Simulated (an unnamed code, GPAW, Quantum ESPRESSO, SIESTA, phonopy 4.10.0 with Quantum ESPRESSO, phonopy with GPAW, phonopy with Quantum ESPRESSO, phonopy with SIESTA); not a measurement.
# BaHf (Pm-3m): zone-centre modes from displaced atoms

Wanted: relaxed cell and Γ modes of BaHf (Pm-3m), from more than one program.

Program: Quantum ESPRESSO 7.5. Level of theory: DFT LDA, plane waves, GBRV ultrasoft pseudopotentials (first level). Results are calculated unless marked as measured.

The structure was built from a prototype and need not be the compound's stable phase.

**1. Starting point**

The structure is cubic, space group Pm-3m (No. 221). Conventional cell: a = 4.327 Å, b = 4.327 Å, c = 4.327 Å, α = 90.00°, β = 90.00°, γ = 90.00°. Nearest to Ba lie 8 Hf at 3.75 Å. Hf has 8 Ba at 3.75 Å nearest. Farther neighbours are not listed.

**2. A first look**

A cheap run with smearing and empty bands tells whether the crystal has a gap, which sets the smearing width and the k meshes later on.

This step: DFT PBEsol, scalar-relativistic, plane waves, PAW; PAW set soft_1 (unnamed code).

Contents of input.yaml:

```yaml
crystal:
  lattice:
    - [4.32737182, 0.0, 0.0]
    - [0.0, 4.32737182, 0.0]
    - [0.0, 0.0, 4.32737182]
  atoms:
    - { symbol: Ba, position: [0.0, 0.0, 0.0] }
    - { symbol: Hf, position: [0.5, 0.5, 0.5] }
kpoints:
  mp_grid: { grid: [4, 4, 4] }
hamiltonian:
  xc: pbesol
  pseudopotentials: { kind: paw, paw: { folder: soft_1 }, xc_functional: pbe }
scf:
  occupations: { method: gaussian, width: 0.1 }
output:
  forces: true
  stress: true
  eigenvalues: true
```

Started as:

```console
> dft run input.yaml --threads 2 --pin off --max-ram 5120MiB --backend cpu --events-out ev --progress --plain --runs-dir out
```

Numbers of over 12 decimals in the logs are rounded to 6 here.

Output:

```text
Engine: dft, aarch64-unknown-linux-gnu
Pseudopotentials: kind: paw
Pseudopotential: Ba, paw, valence charge 10, recommended cutoff 420 eV (normal), soft_1/Ba.paw
Pseudopotential: Hf, paw, valence charge 26, recommended cutoff 420 eV (normal), soft_1/Hf.paw
Functional definition: PBEsol
  exchange = pbesol_x
  correlation = pbesol_c
Crystal: 2 atoms, lattice volume = 81.035 Å³
Basis set: ecut = 420 eV, 1575 PW (Γ), exchange–correlation on 60×60×60 points (8 copies of the dense FFT grid, shifted against one another)
Bands: 22, of which v1, the nominal top of the filled ones, is band 18 counted from 1 (17 counted from 0)
Symmetry: 48 space group operations
Space group: Pm-3m (ITA 221), of the structure as read, at distance tolerance 4.3e-5 Å
k-points: 10 of 64
Non-local potential: Ba, projectors of the file, l = 0: 3, l = 1: 2, l = 2: 2, l = 3: 2
Non-local potential: Hf, projectors of the file, l = 0: 3, l = 1: 2, l = 2: 2, l = 3: 3
[...]
E_ewald      = -4357.040100
  E_core_change = 1.402494  (= ΣΔE_core)
  E_smearing   = -0.024635  (= −TS)
  E_closure    = 0.000000  (closes the sum)
  Σ components = -21459.118093   (vs F -21459.118093, Δ=0.00e0)
--- Forces (eV/Å), atoms counted from 1 ---
  atom   1  Ba    -0.00000000    -0.00000000    -0.00000000
  atom   2  Hf     0.00000000    -0.00000000    -0.00000000
  max |Σ_I F_I| component: 1.05e-28 eV/Å
--- Stress (GPa, compression-positive) ---
       -5.821781       0.000000       0.000000
       -0.000000      -5.821781      -0.000000
        0.000000      -0.000000      -5.821781
  P = ⅓ Tr σ = -5.8218 GPa (-58.218 kbar)
--- Band table (eV; the first three rows and the last of 10) ---
  k-point 0: bands = [... 14 lower, -3.4868, 4.8274, 7.9932, 7.9932, 10.2024, 10.2024, 10.2024, 12.6343]
  k-point 1: bands = [... 14 lower, -3.4759, 5.5945, 8.3388, 8.3629, 10.1038, 10.1038, 10.3641, 11.6345]
  k-point 2: bands = [... 14 lower, -3.4648, 7.0060, 7.8857, 8.9131, 10.0710, 10.0710, 10.5546, 10.5718]
  k-point 9: bands = [... 14 lower, -3.7922, 8.8949, 8.8949, 8.8949, 9.5202, 9.5202, 9.5202, 9.8549]
[key lines of the parts left out:]
SCF converged after 10 iterations
Free energy (F): -21459.118093 eV
Fermi energy:    9.122793 eV
```

The job ended after 1.6 s (2 threads of Arm Neoverse V1, shared host; peak memory 0.33 GiB; 2.5 s of CPU time).

Worked out from the results:

| Item | Value |
| --- | --- |
| pressure | -5.822 GPa |
| volume per atom | 40.52 Å³ |
| gap on the k-mesh | 0 eV |

No gap opens on this mesh, so smearing is kept; the start stands at -5.8 GPa.

**3. Relaxing the cell, Quantum ESPRESSO LDA**

A level has its own equilibrium cell, which is sought here; levels that aren't relaxed below take the first one's cell. Plane waves with GBRV ultrasoft potentials: the basis doesn't move with the atoms and converges with the cutoff.

This step: DFT LDA, plane waves, GBRV ultrasoft pseudopotentials (Quantum ESPRESSO 7.5).

Contents of relax.py:

```python
import os
import numpy as np
from ase.io import read, write
from ase.calculators.espresso import Espresso, EspressoProfile
from ase.constraints import FixSymmetry
from ase.optimize import BFGS
from ase.filters import FrechetCellFilter

def calculator(label):
    return Espresso(profile=EspressoProfile(command='mpirun -n 2 pw.x -nk 2', pseudo_dir=os.path.abspath('pseudo')), directory=label,
                    pseudopotentials={'Ba': 'Ba.upf', 'Hf': 'Hf.upf'}, kpts=(10, 10, 10),
                    input_data=dict(ecutwfc=54.0, ecutrho=324.0, occupations='smearing', smearing='fd', degauss=0.00735, conv_thr=1e-10,
                                    mixing_beta=0.7, electron_maxstep=200, tprnfor=True, tstress=True))

atoms = read('POSCAR')
atoms.set_constraint(FixSymmetry(atoms, symprec=1e-3))
atoms.calc = calculator('relax')
opt = BFGS(FrechetCellFilter(atoms), trajectory='relax.traj')
if not opt.run(fmax=0.002, steps=80):
    raise RuntimeError('relaxation not converged')
print('cell', atoms.cell.cellpar().round(4), 'volume per atom', round(atoms.get_volume() / len(atoms), 4))
```

Contents of POSCAR:

```
Ba Hf
 1.0000000000000000
     4.3273718199999998    0.0000000000000000    0.0000000000000000
     0.0000000000000000    4.3273718199999998    0.0000000000000000
     0.0000000000000000    0.0000000000000000    4.3273718199999998
 Ba  Hf 
   1   1
Direct
  0.0000000000000000  0.0000000000000000  0.0000000000000000
  0.5000000000000000  0.5000000000000000  0.5000000000000000
```

Started as:

```console
> python relax.py
```

Output:

```text
[clock times left out]
Step          Energy          fmax
BFGS:    0    -3112.256577        1.712792
BFGS:    1    -3112.376962        1.576226
BFGS:    2    -3112.889397        0.013708
BFGS:    3    -3112.889433        0.004501
BFGS:    4    -3112.889434        0.000000
cell [ 3.8705  3.8705  3.8705 90.     90.     90.    ] volume per atom 28.9908
```

Relaxation path:

```csv
step,energy less that of the first step (eV),volume (Å³)
1,0.0000,81.04
2,-0.1204,78.11
3,-0.6328,57.87
4,-0.6329,58.02
5,-0.6329,57.98
```

```csv
"conventional cell, symmetrised",before,after,change
a (Å),4.327,3.870,-10.6 %
b (Å),4.327,3.870,-10.6 %
c (Å),4.327,3.870,-10.6 %
volume (Å³/atom),40.52,28.99,-28.4 %
```

The relaxed structure:

```
CELL_PARAMETERS angstrom
3.87047 0.00000 0.00000
0.00000 3.87047 0.00000
0.00000 0.00000 3.87047
ATOMIC_POSITIONS crystal
Ba 0.00000 0.00000 0.00000
Hf 0.50000 0.50000 0.50000
```

Worked out from the results:

```
volume per atom : 28.99 Å³
```

The cutoff is raised for this step, since the stress converges more slowly than the forces and a low one would shrink the cell.

**4. Displaced cells, Quantum ESPRESSO LDA (own cell)**

At the zone centre all cells move alike, so single atoms of the unit cell are moved, by 0.01 Å along the few directions that symmetry leaves unlike.

Contents of forces.py:

```python
import os
import numpy as np
from ase.io import read, write
from ase.calculators.espresso import Espresso, EspressoProfile
from glob import glob

def calculator(label):
    return Espresso(profile=EspressoProfile(command='mpirun -n 2 pw.x -nk 2', pseudo_dir=os.path.abspath('pseudo')), directory=label,
                    pseudopotentials={'Ba': 'Ba.upf', 'Hf': 'Hf.upf'}, kpts=(10, 10, 10),
                    input_data=dict(ecutwfc=40.0, ecutrho=240.0, occupations='smearing', smearing='fd', degauss=0.00735, conv_thr=1e-10,
                                    mixing_beta=0.7, electron_maxstep=200, tprnfor=True, tstress=False))

forces = []
for name in sorted(glob('POSCAR-*')):
    atoms = read(name, format='vasp')
    atoms.calc = calculator(name.replace('POSCAR', 'disp'))
    forces.append(atoms.get_forces())
    print(name, 'energy', round(atoms.get_potential_energy(), 6), 'eV  largest force', round(float(abs(forces[-1]).max()), 5), 'eV/A', flush=True)
np.save('forces.npy', np.array(forces))
```

Contents of POSCAR:

```
Ba Hf
 1.0000000000000000
     3.8704672000000020    0.0000000000000000    0.0000000000000000
     0.0000000000000000    3.8704672000000020    0.0000000000000000
     0.0000000000000000    0.0000000000000000    3.8704672000000020
 Ba  Hf 
   1   1
Direct
  0.0000000000000000  0.0000000000000000  0.0000000000000000
  0.4999999999999999  0.4999999999999999  0.4999999999999999
```

Contents of displace.py:

```python
import phonopy
from phonopy.interface.calculator import read_crystal_structure, write_supercells_with_displacements

cell, info = read_crystal_structure('POSCAR', interface_mode='vasp')
ph = phonopy.Phonopy(cell, supercell_matrix=[1, 1, 1], primitive_matrix='P')
ph.generate_displacements(distance=0.01)
write_supercells_with_displacements('vasp', ph.supercell, ph.supercells_with_displacements)
ph.save('phonopy_disp.yaml')
print(len(ph.supercells_with_displacements), 'displaced supercells of', len(ph.supercell), 'atoms')
```

Started as:

```console
> python displace.py
> python forces.py
```

Output:

```text
POSCAR-001 energy -3112.867683 eV  largest force 0.03538 eV/A
POSCAR-002 energy -3112.867652 eV  largest force 0.03538 eV/A
```

The largest force component is 0.035 eV/Å. The forces are taken at 40 Ry, well under the cutoff of the relaxation, so they carry a larger basis error.

**5. Force constants by phonopy, Quantum ESPRESSO LDA (own cell)**

Forces over shifts give the constants, symmetry fills in the rest, and the drift of the forces is removed so that the acoustic modes vanish at Γ.

Contents of phonons.py:

```python
import numpy as np
import phonopy

ph = phonopy.load('phonopy_disp.yaml', produce_fc=False, is_nac=False)
f = np.load('forces.npy')
ph.forces = f - f.mean(axis=1, keepdims=True)
ph.produce_force_constants()
ph.symmetrize_force_constants()
ph.run_qpoints([[0, 0, 0]])
print('THz', np.round(ph.qpoints.frequencies[0], 3))
ph.set_irreps([0, 0, 0], degeneracy_tolerance=0.05)
ph.show_irreps()
```

Started as:

```console
> python phonons.py
```

Output:

```text
THz [-0.    -0.     0.     3.338  3.338  3.338]

-------------------------------
  Irreducible representations
-------------------------------
q-point: [0. 0. 0.]
Point group: m-3m
Point group at q-point: m-3m

Original rotation matrices:

     1         2         3         4         5         6
 --------  --------  --------  --------  --------  --------
  1  0  0  -1  0  0   0 -1  0   0  1  0  -1  0  0   1  0  0
  0  1  0   0 -1  0   1  0  0  -1  0  0   0 -1  0   0  1  0
  0  0  1   0  0 -1   0  0  1   0  0 -1   0  0  1   0  0 -1

     7         8         9        10        11        12
 --------  --------  --------  --------  --------  --------
  0  1  0   0 -1  0   1  0  0  -1  0  0   0 -1  0   0  1  0
 -1  0  0   1  0  0   0 -1  0   0  1  0  -1  0  0   1  0  0
  0  0  1   0  0 -1   0  0 -1   0  0  1   0  0 -1   0  0  1

    13        14        15        16        17        18
 --------  --------  --------  --------  --------  --------
 -1  0  0   1  0  0   0  1  0   0 -1  0   0  0  1   0  0 -1
  0  1  0   0 -1  0   1  0  0  -1  0  0   1  0  0  -1  0  0
  0  0 -1   0  0  1   0  0 -1   0  0  1   0  1  0   0 -1  0

    19        20        21        22        23        24
 --------  --------  --------  --------  --------  --------
  0  0  1   0  0 -1   0  0  1   0  0 -1   0  0  1   0  0 -1
  0 -1  0   0  1  0  -1  0  0   1  0  0   0  1  0   0 -1  0
  1  0  0  -1  0  0   0 -1  0   0  1  0  -1  0  0   1  0  0

    25        26        27        28        29        30
 --------  --------  --------  --------  --------  --------
  0  0 -1   0  0  1   0  0 -1   0  0  1   0  0 -1   0  0  1
  1  0  0  -1  0  0   0 -1  0   0  1  0  -1  0  0   1  0  0
  0 -1  0   0  1  0  -1  0  0   1  0  0   0  1  0   0 -1  0

    31        32        33        34        35        36
 --------  --------  --------  --------  --------  --------
  0  0 -1   0  0  1   0  1  0   0 -1  0   1  0  0  -1  0  0
[...]
37        38        39        40        41        42
 --------  --------  --------  --------  --------  --------
[...]
43        44        45        46        47        48
 --------  --------  --------  --------  --------  --------
[...]
Transformation matrix:

 1.000  0.000  0.000
 0.000  1.000  0.000
 0.000  0.000  1.000

Rotation matrices after transformation matrix:

     E         i        C4        S4       C4^2       sgh
 --------  --------  --------  --------  --------  --------
[...]
C4        S4       C4^2       sgh       C2        sgd
 --------  --------  --------  --------  --------  --------
[...]
C4^2       sgh       C2        sgd       C3        S6
 --------  --------  --------  --------  --------  --------
[...]
C2        sgd       C3        S6        C4        S4
 --------  --------  --------  --------  --------  --------
[...]
C3        S6        C2        sgd       C3        S6
 --------  --------  --------  --------  --------  --------
[...]
C4        S4        C3        S6        C4        S4
 --------  --------  --------  --------  --------  --------
[...]
0  1  0   0 -1  0   0  0  1   0  0 -1   0  0  1   0  0 -1
  1  0  0  -1  0  0   1  0  0  -1  0  0   0 -1  0   0  1  0

    C3        S6        C2        sgd       C3        S6
 --------  --------  --------  --------  --------  --------
  0 -1  0   0  1  0  -1  0  0   1  0  0   0 -1  0   0  1  0
  0  0  1   0  0 -1   0  0  1   0  0 -1   0  0 -1   0  0  1
 -1  0  0   1  0  0   0  1  0   0 -1  0   1  0  0  -1  0  0

    C2        sgd       C3        S6        C4        S4
 --------  --------  --------  --------  --------  --------
 -1  0  0   1  0  0   0  1  0   0 -1  0   1  0  0  -1  0  0
  0  0 -1   0  0  1   0  0 -1   0  0  1   0  0 -1   0  0  1
  0 -1  0   0  1  0  -1  0  0   1  0  0   0  1  0   0 -1  0

Character table:

  1 (  -0.000): T1u
    ( 3,   0.0) ( 3, 180.0) ( 1,   0.0) ( 1, 180.0) ( 1, 180.0) ( 1,   0.0)
    ( 1,   0.0) ( 1, 180.0) ( 1, 180.0) ( 1,   0.0) ( 1, 180.0) ( 1,   0.0)
    ( 1, 180.0) ( 1,   0.0) ( 1, 180.0) ( 1,   0.0) ( 0,   0.0) ( 0,   0.0)
    ( 1, 180.0) ( 1,   0.0) ( 0,   0.0) ( 0,   0.0) ( 1,   0.0) ( 1, 180.0)
    ( 0,   0.0) ( 0,   0.0) ( 1, 180.0) ( 1,   0.0) ( 0,   0.0) ( 0,   0.0)
    ( 1,   0.0) ( 1, 180.0) ( 0,   0.0) ( 0,   0.0) ( 1,   0.0) ( 1, 180.0)
    ( 0,   0.0) ( 0,   0.0) ( 1, 180.0) ( 1,   0.0) ( 0,   0.0) ( 0,   0.0)
    ( 1, 180.0) ( 1,   0.0) ( 0,   0.0) ( 0,   0.0) ( 1,   0.0) ( 1, 180.0)

  4 (   3.338): T1u
    ( 3,   0.0) ( 3, 180.0) ( 1,   0.0) ( 1, 180.0) ( 1, 180.0) ( 1,   0.0)
    ( 1,   0.0) ( 1, 180.0) ( 1, 180.0) ( 1,   0.0) ( 1, 180.0) ( 1,   0.0)
    ( 1, 180.0) ( 1,   0.0) ( 1, 180.0) ( 1,   0.0) ( 0,   0.0) ( 0,   0.0)
    ( 1, 180.0) ( 1,   0.0) ( 0,   0.0) ( 0,   0.0) ( 1,   0.0) ( 1, 180.0)
    ( 0,   0.0) ( 0,   0.0) ( 1, 180.0) ( 1,   0.0) ( 0,   0.0) ( 0,   0.0)
    ( 1,   0.0) ( 1, 180.0) ( 0,   0.0) ( 0,   0.0) ( 1,   0.0) ( 1, 180.0)
    ( 0,   0.0) ( 0,   0.0) ( 1, 180.0) ( 1,   0.0) ( 0,   0.0) ( 0,   0.0)
    ( 1, 180.0) ( 1,   0.0) ( 0,   0.0) ( 0,   0.0) ( 1,   0.0) ( 1, 180.0)
```

Numbers from this step:

```
highest optical zone-centre mode (no LO-TO term) : 111.3 cm⁻¹
lowest optical zone-centre mode                  : 111.3 cm⁻¹
```

No LO-TO term; unit eigenvectors of the mass-weighted matrix. Modes at Γ, with each element's share of the kinetic energy:

```csv
mode,frequency (cm⁻¹),symmetry,Ba %,Hf %
1,0.0,T1u,43,57
2,0.0,T1u,43,57
3,0.0,T1u,43,57
4,111.3,T1u,57,43
5,111.3,T1u,57,43
6,111.3,T1u,57,43
```

Displacements in mode 5 (111.3 cm⁻¹), the largest set to 1:
```
Ba1  0.00  0.00  1.00
Hf2  0.00  0.00 -0.77
```

The lowest optical mode at Γ lies at 111 cm⁻¹.

**6. Displaced cells, GPAW LDA**

Plane waves don't move with the atoms and converge with the cutoff; the PAW setups add fixed atomic parts.

This step: DFT LDA, scalar-relativistic, plane waves, GPAW PAW setups (GPAW 26.7.0).

Contents of forces.py:

```python
import os
import numpy as np
from ase.io import read, write
from gpaw import GPAW, PW, FermiDirac
from glob import glob
from ase.parallel import parprint, world

def calculator(label):
    return GPAW(mode=PW(500), xc='LDA', kpts={'size': (12, 12, 12), 'gamma': True}, occupations=FermiDirac(0.1),
                convergence={'forces': 1e-4, 'density': 1e-7}, maxiter=200, txt=label + '.txt')

forces = []
for name in sorted(glob('POSCAR-*')):
    atoms = read(name, format='vasp')
    atoms.calc = calculator(name.replace('POSCAR', 'disp'))
    forces.append(atoms.get_forces())
    parprint(name, 'energy', round(atoms.get_potential_energy(), 6), 'eV  largest force', round(float(abs(forces[-1]).max()), 5), 'eV/A', flush=True)
if world.rank == 0:
    np.save('forces.npy', np.array(forces))
```

POSCAR is that of step 4.

displace.py is that of step 4.

Started as:

```console
> python displace.py
> mpirun -n 2 gpaw python forces.py
```

Output:

```text
POSCAR-001 energy -8.626641 eV  largest force 0.03599 eV/A
POSCAR-002 energy -8.626641 eV  largest force 0.03599 eV/A
```

Numbers from this step:

| Quantity | Value |
| --- | --- |
| net force left over, by displaced cell | 0, 0 eV/Å |

The largest force component is 0.036 eV/Å.

[end of part 1 of 2]

[Host names and launcher messages were left out of these logs when they were recorded.]

[Logs are printed without paths, hosts, clocks, repeated set-up lines and the standing remarks that a program may print on its own settings, such as how far it seeks lower states.]

[Hosts, paths, dates, database ids (printed as entryN), source tags and the programs' standing remarks are cut or masked in the printed files.]
